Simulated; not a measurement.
## Quasi-harmonic thermodynamics of ZnAu (Pm-3m)

Wanted: α(T), C_P(T) and B(T) of ZnAu in the quasi-harmonic approximation.

Main program and level: unnamed code; DFT PBE, scalar-relativistic, plane waves, PAW.

### 1. The starting structure

Symmetry: Pm-3m, No. 221, cubic system. Conventional cell: a = 3.147 Å, b = 3.147 Å, c = 3.147 Å, α = 90.00°, β = 90.00°, γ = 90.00°. Nearest to Zn lie 8 Au at 2.73 Å. Nearest to Au lie 8 Zn at 2.73 Å. Farther neighbours are not listed.

As a file:

```cif
data_structure
_symmetry_space_group_name_H-M 'P 1'
_symmetry_Int_Tables_number 1
_cell_length_a 3.1470
_cell_length_b 3.1470
_cell_length_c 3.1470
_cell_angle_alpha 90.000
_cell_angle_beta 90.000
_cell_angle_gamma 90.000
_cell_volume 31.17
loop_
_atom_site_label
_atom_site_type_symbol
_atom_site_fract_x
_atom_site_fract_y
_atom_site_fract_z
_atom_site_occupancy
Zn1 Zn 0.50000 0.50000 0.50000 1
Au2 Au 0.00000 0.00000 0.00000 1
```

### 2. Probe on a coarse mesh

Before spending time, one coarse run tells the gap and the pressure of the starting cell.

File input.yaml:

```yaml
crystal:
  lattice:
    - [3.147, 0.0, 0.0]
    - [0.0, 3.147, 0.0]
    - [0.0, 0.0, 3.147]
  atoms:
    - { symbol: Zn, position: [0.5, 0.5, 0.5] }
    - { symbol: Au, position: [0.0, 0.0, 0.0] }
kpoints:
  mp_grid: { grid: [6, 6, 6] }
hamiltonian:
  xc: pbe
scf:
  occupations: { method: gaussian, width: 0.1 }
output:
  forces: true
  stress: true
  eigenvalues: true
```

Run with:

```console
dft run input.yaml --threads 4 --pin off --max-ram 8192MiB --backend cpu --events-out ev --progress --plain --runs-dir out
```

Numbers of over 12 decimals in the logs are rounded to 6 here.

Output:

```text
Engine: dft, aarch64-unknown-linux-gnu
Pseudopotentials: kind: paw
Pseudopotential: Zn, paw, valence charge 12, recommended cutoff 420 eV (normal), Zn.paw
Pseudopotential: Au, paw, valence charge 19, recommended cutoff 420 eV (normal), Au.paw
Functional definition: PBE
  parameter kappa = 0.804
  parameter beta = 0.066725
  exchange = pbe_x(kappa = kappa, mu = beta*pi^2/3)
  correlation = pbe_c(beta = beta)
Crystal: 2 atoms, lattice volume = 31.167 Å³
Basis set: ecut = 420 eV, 619 PW (Γ), exchange–correlation on 48×48×48 points (8 copies of the dense FFT grid, shifted against one another)
Bands: 20, of which v1, the nominal top of the filled ones, is band 16 counted from 1 (15 counted from 0)
Symmetry: 48 space group operations
Space group: Pm-3m (ITA 221), of the structure as read, at distance tolerance 3.1e-5 Å
k-points: 20 of 216
Non-local potential: Zn, projectors of the file, l = 0: 2, l = 1: 2, l = 2: 3, l = 3: 1
Non-local potential: Au, projectors of the file, l = 0: 3, l = 1: 2, l = 2: 2, l = 3: 1
PAW form: soft (Blöchl's): semilocal exchange-correlation on the pseudo side does not see the compensation charge
PAW one-centre angular grid: Zn, 590 points (default); XC on 64 Gauss nodes
PAW one-centre angular grid: Au, 590 points (default); XC on 64 Gauss nodes
Initial density: superposition of atomic densities (neutral atoms: chi_scale 0, normalization atom), corrected by the library's trained network
Initial wavefunctions: pseudopotential atomic-orbital guess
Functional: x = pbe(κ = 0.804, μ = 0.219515), c = pbe(β = 0.066725)
SCF iter   1: F=—  HF=-16468.721819 eV  |F-HF|=—  |Δ(HF+E_count)|=         —  Δρ=1.48e-3  dr2=3.59e-4  ethr=1.77e-3  ⟨swp⟩=5.1  Hψ=1670  notcnv=0
preconditioner: auto → none  [insulator: Δε(μ)=0.607 eV  Ē_g=12.692 eV  σ=0.100 eV  W_gap=0.69  n_scr=6 (ndim 8)  ℏωp=31.9 eV  f_vac=0.000  D(μ)=2.06/eV (n_scr^D=26)  ε∞_Penn≈7.3]
SCF iter   2: F=—  HF=-16468.722871 eV  |F-HF|=—  |Δ(HF+E_count)|=   1.05e-3  Δρ=8.29e-4  dr2=9.80e-5  ethr=1.16e-6  ⟨swp⟩=2.1  Hψ=878  notcnv=0
SCF iter   3: F=—  HF=-16468.722888 eV  |F-HF|=—  |Δ(HF+E_count)|=   1.67e-5  Δρ=4.75e-4  dr2=2.53e-5  ethr=3.16e-7  ⟨swp⟩=2.1  Hψ=539  notcnv=0
SCF iter   4: F=—  HF=-16468.722910 eV  |F-HF|=—  |Δ(HF+E_count)|=   2.21e-5  Δρ=2.49e-4  dr2=9.42e-6  ethr=8.16e-8  ⟨swp⟩=2.0  Hψ=601  notcnv=0
SCF iter   5: F=—  HF=-16468.722910 eV  |F-HF|=—  |Δ(HF+E_count)|=   2.69e-7  Δρ=4.33e-5  dr2=2.47e-7  ethr=3.04e-8  ⟨swp⟩=2.0  Hψ=559  notcnv=0
SCF iter   6: F=-16468.722910 eV  HF=-16468.722910 eV  |F-HF|=2.53e-8  |Δ(HF+E_count)|=  2.91e-11  Δρ=1.25e-5  dr2=4.43e-8  ethr=3.23e-10  ⟨swp⟩=5.7  Hψ=1717  notcnv=0
SCF 1 converged in 6 iterations: F = -16468.722910 eV  dr2 = 4.43e-8
  greatest PAW one-centre occupation: 1.000 electrons in one spin orbital (limit 2), on the Au atom at site 1 (counted from 0), in its partial waves of l = 0
SCF converged after 6 iterations
Free energy (F): -16468.722910 eV
Harris-Foulkes:  -16468.722910 eV  (|F-HF|=2.53e-8)
Internal energy: -16468.712604 eV  (E = F + TS)
E sigma→0 (E₀):  -16468.717757 eV
Entropy (-TS):   -0.010306 eV (-5.153 meV/atom)
Fermi energy:    17.185105 eV
--- Per-component energies (eV) ---
  E_band       = -166.519936
  E_kinetic    = 736.501465
  E_local      = -3249.956759  (includes V_loc(G=0)·N_el)
  E_nonlocal   = 685.810636
  E_hartree    = 1373.275046
  E_xc         = -366.280012
  E_vxc        = -328.704710  (∫ρ·V_xc dr)
  E_paw        = -11533.348050  (= ΣΔE_a)
  E_vpaw       = -756.720413  (= ΣTr[D̂ρ^β])
  E_aug_tail   = 0.000992  (compensation charges beyond the density's cutoff)
  E_ewald      = -4114.715922
  E_smearing   = -0.010306  (= −TS)
  E_closure    = -0.000000  (closes the sum)
  Σ components = -16468.722910   (vs F -16468.722910, Δ=0.00e0)
--- Forces (eV/Å), atoms counted from 1 ---
  atom   1  Zn     0.00000000    -0.00000000     0.00000000
  atom   2  Au    -0.00000000     0.00000000     0.00000000
  max |Σ_I F_I| component: 5.13e-30 eV/Å
--- Stress (GPa, compression-positive) ---
        5.007693      -0.000000       0.000000
        0.000000       5.007693      -0.000000
        0.000000       0.000000       5.007693
  P = ⅓ Tr σ = 5.0077 GPa (50.077 kbar)
--- Band table (eV; the first three rows and the last of 20) ---
  k-point 0: bands = [... 12 lower, 13.3171, 13.3171, 13.3171, 22.0496, 22.0496, 22.0496, 25.9296, 29.1440]
  k-point 1: bands = [... 12 lower, 12.9809, 12.9809, 13.2779, 19.3415, 22.9414, 22.9414, 27.1019, 28.6760]
  k-point 2: bands = [... 12 lower, 12.3952, 12.3952, 13.1964, 16.0574, 25.1938, 25.1938, 27.6955, 27.8320]
  k-point 19: bands = [... 12 lower, 13.9461, 13.9461, 18.4693, 20.6455, 20.8178, 20.8178, 20.8178, 22.9587]
```

Run time: 0.41 s. Hardware: 4 threads of Arm Neoverse V1, shared host; peak memory 0.32 GiB; 1.1 s of CPU time.

In the SCF lines HF is the Harris–Foulkes energy and dr2 the Hartree energy of the density residual, in eV; the loop may stop once dr2 is under the threshold and the program's other checks hold. Hψ counts applications of the Hamiltonian.

Numbers from this step:

```yaml
pressure: 5.008 GPa
volume_per_atom: 15.58 Å³
gap_on_the_k_mesh: 0 eV
```

The start is under 5.0 GPa at this level and looks like a metal on this mesh.

### 3. Finding the static equilibrium

Phonons are second derivatives about a minimum, so cell and atoms are relaxed first, inside the symmetry of the start.

input.yaml, the sections that differ from step 2:

```yaml
kpoints:
  mp_grid: { grid: [14, 14, 14] }
output:
  forces: true
  stress: true
  eigenvalues: true
  write_density: true
  write_potential: true
  elf: true
  volumetric_format: npy
relax:
  adjacent_minimum: "off"
  f_tol: 0.005
  max_steps: 80
  cell: { stress_tol: 0.05 }
# crystal, hamiltonian, scf: as in step 2
```

Output:

```text
[...]
Crystal: 2 atoms, lattice volume = 31.167 Å³
Basis set: ecut = 420 eV, 619 PW (Γ), exchange–correlation on 48×48×48 points (8 copies of the dense FFT grid, shifted against one another)
Bands: 20, of which v1, the nominal top of the filled ones, is band 16 counted from 1 (15 counted from 0)
Symmetry: 48 space group operations
[...]
k-points: 120 of 2744
[...]
SCF iter   1: F=—  HF=-16468.762378 eV  |F-HF|=—  |Δ(HF+E_count)|=         —  Δρ=1.83e-3  dr2=9.23e-4  ethr=1.77e-3  ⟨swp⟩=5.1  Hψ=10062  notcnv=0
[...]
SCF iter   6: F=-16468.763337 eV  HF=-16468.763337 eV  |F-HF|=8.03e-9  |Δ(HF+E_count)|=   8.69e-8  Δρ=5.63e-6  dr2=1.32e-8  ethr=3.23e-10  ⟨swp⟩=9.1  Hψ=15307  notcnv=0
SCF 1 converged in 6 iterations: F = -16468.763337 eV  dr2 = 1.32e-8
[...]
relax step   1: F+E_penalty+E_count = -16468.76333719 eV  Δ(F+E_penalty+E_count) = +0.000e0 eV  max|allowed force component| = 1.091e-29 eV/Å  Δτ_max = 0.0000 Å  P = +4.830 GPa  Ω = 31.167 Å³  (6 SCF iters, dr2 threshold 1.00e-7 eV, accepted)
Crystal: 2 atoms, lattice volume = 32.937 Å³
[...]
iter 1 solved again at ethr=8.06e-5 eV; its pass at ethr=3.10e-3 eV (dr2=2.50e-2 eV) is discarded
[...]
SCF iter   6: F=-16468.775949 eV  HF=-16468.775949 eV  |F-HF|=1.83e-8  |Δ(HF+E_count)|=   1.56e-7  Δρ=1.85e-5  dr2=3.14e-8  ethr=6.45e-10  ⟨swp⟩=8.6  Hψ=18113  notcnv=0
SCF 2 converged in 6 iterations: F = -16468.775949 eV  dr2 = 3.14e-8
relax step   2: F+E_penalty+E_count = -16468.77594914 eV  Δ(F+E_penalty+E_count) = -1.261e-2 eV  max|allowed force component| = 6.344e-30 eV/Å  Δτ_max = 0.0000 Å  P = -1.948 GPa  Ω = 32.937 Å³  energy of the carried Pulay correction = -1.082e-3 eV  (6 SCF iters, dr2 threshold 2.00e-7 eV, accepted)
Crystal: 2 atoms, lattice volume = 32.408 Å³
[...]
SCF iter   5: F=-16468.779815 eV  HF=-16468.779815 eV  |F-HF|=1.18e-8  |Δ(HF+E_count)|=   1.69e-6  Δρ=3.33e-5  dr2=1.67e-7  ethr=6.45e-10  ⟨swp⟩=7.6  Hψ=17790  notcnv=0
SCF 3 converged in 5 iterations: F = -16468.779815 eV  dr2 = 1.67e-7
relax step   3: F+E_penalty+E_count = -16468.77981514 eV  Δ(F+E_penalty+E_count) = -3.866e-3 eV  max|allowed force component| = 1.841e-30 eV/Å  Δτ_max = 0.0000 Å  P = -0.169 GPa  Ω = 32.408 Å³  energy of the carried Pulay correction = -7.647e-4 eV  (5 SCF iters, dr2 threshold 2.00e-7 eV, accepted)
[...]
relax step   4: F+E_penalty+E_count = -16468.77986855 eV  Δ(F+E_penalty+E_count) = -5.341e-5 eV  max|allowed force component| = 1.722e-29 eV/Å  Δτ_max = 0.0000 Å  P = -0.003 GPa  Ω = 32.361 Å³  energy of the carried Pulay correction = -7.365e-4 eV  (5 SCF iters, dr2 threshold 7.15e-8 eV, accepted)
[...]
SCF iter   6: F=-16468.780570 eV  HF=-16468.780570 eV  |F-HF|=4.00e-11  |Δ(HF+E_count)|=   5.40e-8  Δρ=3.27e-7  dr2=1.96e-11  ethr=1.00e-12  ⟨swp⟩=4.1  Hψ=12133  notcnv=0
SCF 5 converged in 6 iterations: F = -16468.780570 eV  dr2 = 1.96e-11
relax step   5: F+E_penalty+E_count = -16468.78056951 eV  Δ(F+E_penalty+E_count) = -7.010e-4 eV  max|allowed force component| = 4.733e-30 eV/Å  Δτ_max = 0.0000 Å  P = -0.011 GPa  Ω = 32.361 Å³  stress off target by 1.12e-2 GPa  SCF on the basis re-selected at this cell (its energy is not comparable with the rows above)  (6 SCF iters)
basis re-selected at this cell: Δ(F+E_penalty+E_count) = -7.010e-4 eV, ΔP = -0.008 GPa vs the last step (what re-selecting the basis moved, of the pressure what is left beyond the Pulay correction that the steps carried, after the strain that the cell walked since its last selection, with what the two solves' SCF thresholds leave and, on support functions, any second-order correction that the steps lacked; it is no m [...]
SCF converged after 6 iterations
Free energy (F): -16468.780570 eV
[...]
Internal energy: -16468.776922 eV  (E = F + TS)
E sigma→0 (E₀):  -16468.778746 eV
Entropy (-TS):   -0.003647 eV (-1.824 meV/atom)
Fermi energy:    16.235624 eV
[...]
--- Stress (GPa, compression-positive) ---
       -0.011218       0.000000      -0.000000
        0.000000      -0.011218      -0.000000
       -0.000000      -0.000000      -0.011218
  P = ⅓ Tr σ = -0.0112 GPa (-0.112 kbar)
--- Band table (eV; the first three rows and the last of 120) ---
  k-point 0: bands = [... 12 lower, 12.5728, 12.5728, 12.5728, 21.1737, 21.1737, 21.1737, 24.6397, 28.0639]
  k-point 1: bands = [... 12 lower, 12.5089, 12.5089, 12.5663, 20.4278, 21.3371, 21.3371, 25.1199, 27.9825]
  k-point 2: bands = [... 12 lower, 12.3370, 12.3370, 12.5477, 18.9813, 21.8073, 21.8073, 25.7250, 27.7577]
  k-point 119: bands = [... 12 lower, 13.1772, 13.1772, 17.5336, 19.5983, 19.9561, 19.9561, 19.9561, 21.9545]
--- Relaxed structure (4 steps of the walk, 4 accepted, 1 SCFs on fresh bases) ---
  F+E_penalty+E_count = -16468.78056951 eV   max|allowed force component| = 4.733e-30 eV/Å   (the final SCF, on the basis selected at the relaxed cell)
  cell:  # Å, volume = 32.3610 Å³
    - [3.186697, 0, 0]
    - [0, 3.186697, 0]
    - [0, 0, 3.186697]
  atoms:
    - { symbol: Zn, position: [0.500000, 0.500000, 0.500000] }
    - { symbol: Au, position: [0, 0, 0] }
```

The job ended after 6.8 s (4 threads; peak memory 0.42 GiB).

Step by step:

```csv
step,energy less that of the first step (eV),largest force component (eV/Å),pressure (GPa),volume (Å³)
1,0.0000,0.0000,4.83,31.17
2,-0.0126,0.0000,-1.95,32.94
3,-0.0165,0.0000,-0.17,32.41
4,-0.0165,0.0000,0.00,32.36
5*,-0.0172,0.0000,-0.01,32.36
```

Relaxation steps marked * repeat the geometry before them on a plane-wave basis chosen anew for their cell, so energy and pressure can jump there.

Forces are held to the 48 operations that the run works with; a distortion that breaks them can't arise in this run.

| conventional cell, symmetrised | before | after | change |
| --- | --- | --- | --- |
| a (Å) | 3.147 | 3.187 | +1.3 % |
| b (Å) | 3.147 | 3.187 | +1.3 % |
| c (Å) | 3.147 | 3.187 | +1.3 % |
| volume (Å³/atom) | 15.58 | 16.18 | +3.8 % |

The relaxed structure:

```cif
data_structure
_symmetry_space_group_name_H-M 'P 1'
_symmetry_Int_Tables_number 1
_cell_length_a 3.1867
_cell_length_b 3.1867
_cell_length_c 3.1867
_cell_angle_alpha 90.000
_cell_angle_beta 90.000
_cell_angle_gamma 90.000
_cell_volume 32.36
loop_
_atom_site_label
_atom_site_type_symbol
_atom_site_fract_x
_atom_site_fract_y
_atom_site_fract_z
_atom_site_occupancy
Zn1 Zn 0.50000 0.50000 0.50000 1
Au2 Au 0.00000 0.00000 0.00000 1
```

This step gave:

| Property | Result |
| --- | --- |
| pressure | -0.01122 GPa |
| volume per atom | 16.18 Å³ |

Electrostatic potential energy in the ac plane at fractional y = 0.500, with atoms of Zn within 0.2 Å of it. With pseudopotentials it is smooth inside the atoms' cores, unlike the true potential.

Ten even steps from '0' (-30 eV) to '9' (18 eV):
```
9999999999999999
9999999999999999
9999998888899999
9999986555689999
9999854323458999
9998642111246899
9998531000135899
9998521000125899
9998531000135899
9998642111246899
9999854323458999
9999986555689999
9999998888899999
9999999999999999
9999999999999999
9999999999999999
```
Columns run along a (3.2 Å; values clipped at the 3rd and 97th percentile), rows up along c (3.2 Å). Atoms in or near the plane, at fractional coordinates: Zn at (0.50, 0.50).

ELF in the ac plane at fractional y = 0.500, with atoms of Zn within 0.2 Å of it. It is the smooth field of the valence electrons, not physical close to the nuclei.

Values, 16 rows by 16 columns:
```
0.19 0.19 0.20 0.21 0.22 0.22 0.22 0.20 0.20 0.20 0.22 0.22 0.22 0.21 0.20 0.19
0.20 0.20 0.21 0.22 0.23 0.21 0.19 0.17 0.17 0.17 0.19 0.21 0.23 0.22 0.21 0.20
0.21 0.21 0.22 0.23 0.21 0.18 0.17 0.17 0.17 0.17 0.17 0.18 0.21 0.23 0.22 0.21
0.22 0.22 0.23 0.21 0.18 0.17 0.18 0.17 0.17 0.17 0.18 0.17 0.18 0.21 0.23 0.22
0.22 0.22 0.21 0.18 0.17 0.18 0.14 0.09 0.07 0.09 0.14 0.18 0.17 0.18 0.21 0.22
0.21 0.22 0.19 0.17 0.18 0.14 0.05 0.01 0.01 0.01 0.05 0.14 0.18 0.17 0.19 0.22
0.20 0.20 0.17 0.17 0.17 0.09 0.01 0.00 0.00 0.00 0.01 0.09 0.17 0.17 0.17 0.20
0.20 0.20 0.17 0.17 0.17 0.07 0.01 0.00 0.00 0.00 0.01 0.07 0.17 0.17 0.17 0.20
0.20 0.20 0.17 0.17 0.17 0.09 0.01 0.00 0.00 0.00 0.01 0.09 0.17 0.17 0.17 0.20
0.21 0.22 0.19 0.17 0.18 0.14 0.05 0.01 0.01 0.01 0.05 0.14 0.18 0.17 0.19 0.22
0.22 0.22 0.21 0.18 0.17 0.18 0.14 0.09 0.07 0.09 0.14 0.18 0.17 0.18 0.21 0.22
0.22 0.22 0.23 0.21 0.18 0.17 0.18 0.17 0.17 0.17 0.18 0.17 0.18 0.21 0.23 0.22
0.21 0.21 0.22 0.23 0.21 0.18 0.17 0.17 0.17 0.17 0.17 0.18 0.21 0.23 0.22 0.21
0.20 0.20 0.21 0.22 0.23 0.21 0.19 0.17 0.17 0.17 0.19 0.21 0.23 0.22 0.21 0.20
0.19 0.19 0.20 0.21 0.22 0.22 0.22 0.20 0.20 0.20 0.22 0.22 0.22 0.21 0.20 0.19
0.18 0.19 0.20 0.21 0.22 0.22 0.21 0.20 0.20 0.20 0.21 0.22 0.22 0.21 0.20 0.19
```
Columns run along a (3.2 Å), rows up along c (3.2 Å). Atoms in or near the plane, at fractional coordinates: Zn at (0.50, 0.50).

Valence density in the ac plane at fractional y = 0.500, with atoms of Zn within 0.2 Å of it. It is the smooth field of the valence electrons, not physical close to the nuclei.

Ten steps, logarithmic in the rise over the least value, from '0' (0 e/Å³) to '9' (46 e/Å³):
```
0000000000000000
0000000000000000
0000000000000000
0000001111100000
0000012333210000
0000124565421000
0000135898531000
0000136999631000
0000135898531000
0000124565421000
0000012333210000
0000001111100000
0000000000000000
0000000000000000
0000000000000000
0000000000000000
```
Columns run along a (3.2 Å), rows up along c (3.2 Å). Atoms in or near the plane, at fractional coordinates: Zn at (0.50, 0.50).

The relaxation ends with a pressure of -0.01 GPa.

### 4. Tight relaxation

The thresholds are tightened for a last relaxation ahead of the phonons, and where mesh or smearing change with them the cell follows.

File input.yaml:

```yaml
crystal:
  lattice:
    - [3.186696917, 0.0, 0.0]
    - [0.0, 3.186696917, 0.0]
    - [0.0, 0.0, 3.186696917]
  atoms:
    - { symbol: Zn, position: [0.5, 0.5, 0.5] }
    - { symbol: Au, position: [0.0, 0.0, 0.0] }
kpoints:
  mp_grid: { grid: [16, 16, 16] }
hamiltonian:
  xc: pbe
scf:
  occupations: { method: methfessel_paxton, width: 0.2 }
output:
  forces: true
  stress: true
  eigenvalues: true
relax:
  adjacent_minimum: "off"
  f_tol: 0.001
  max_steps: 60
  cell: { stress_tol: 0.01 }
```

Output:

```text
[...]
Crystal: 2 atoms, lattice volume = 32.361 Å³
Basis set: ecut = 420 eV, 619 PW (Γ), exchange–correlation on 48×48×48 points (8 copies of the dense FFT grid, shifted against one another)
Bands: 20, of which v1, the nominal top of the filled ones, is band 16 counted from 1 (15 counted from 0)
Symmetry: 48 space group operations
[...]
k-points: 165 of 4096
[...]
k-point 164: bands = [... 12 lower, 13.1875, 13.1875, 17.5450, 19.6121, 19.9673, 19.9673, 19.9673, 21.9670]
--- Relaxed structure (3 steps of the walk, 3 accepted, 1 SCFs on fresh bases) ---
[...]
cell:  # Å, volume = 32.3452 Å³
    - [3.186176, 0, 0]
    - [0, 3.186176, 0.0]
    - [0, 0.0, 3.186176]
  atoms:
    - { symbol: Zn, position: [0.500000, 0.500000, 0.500000] }
    - { symbol: Au, position: [0, 0, 0] }
[key lines of the parts left out:]
SCF converged after 6 iterations
Free energy (F): -16468.784605 eV
Fermi energy:    16.236385 eV
P = ⅓ Tr σ = 0.0003 GPa (0.003 kbar)
```

The job ended after 6.3 s (4 threads; peak memory 0.44 GiB; 23 s of CPU time).

Little changed from the start: no atom moved by 0.005 Å and no cell edge by 0.1 %.

This step gave:

```
pressure        : 2.95e-4 GPa
volume per atom : 16.17 Å³
```

The residual pressure is 3.0e-4 GPa, small enough for phonons.

[end of part 1 of 2]

[Logs are printed without paths, hosts, clocks, repeated set-up lines and the standing remarks that a program may print on its own settings, such as how far it seeks lower states.]

[Hosts, paths, dates, database ids (printed as entryN), source tags and the programs' standing remarks are cut or masked in the printed files.]

[A step with changed settings may run another functional than the one named; its input shows which.]
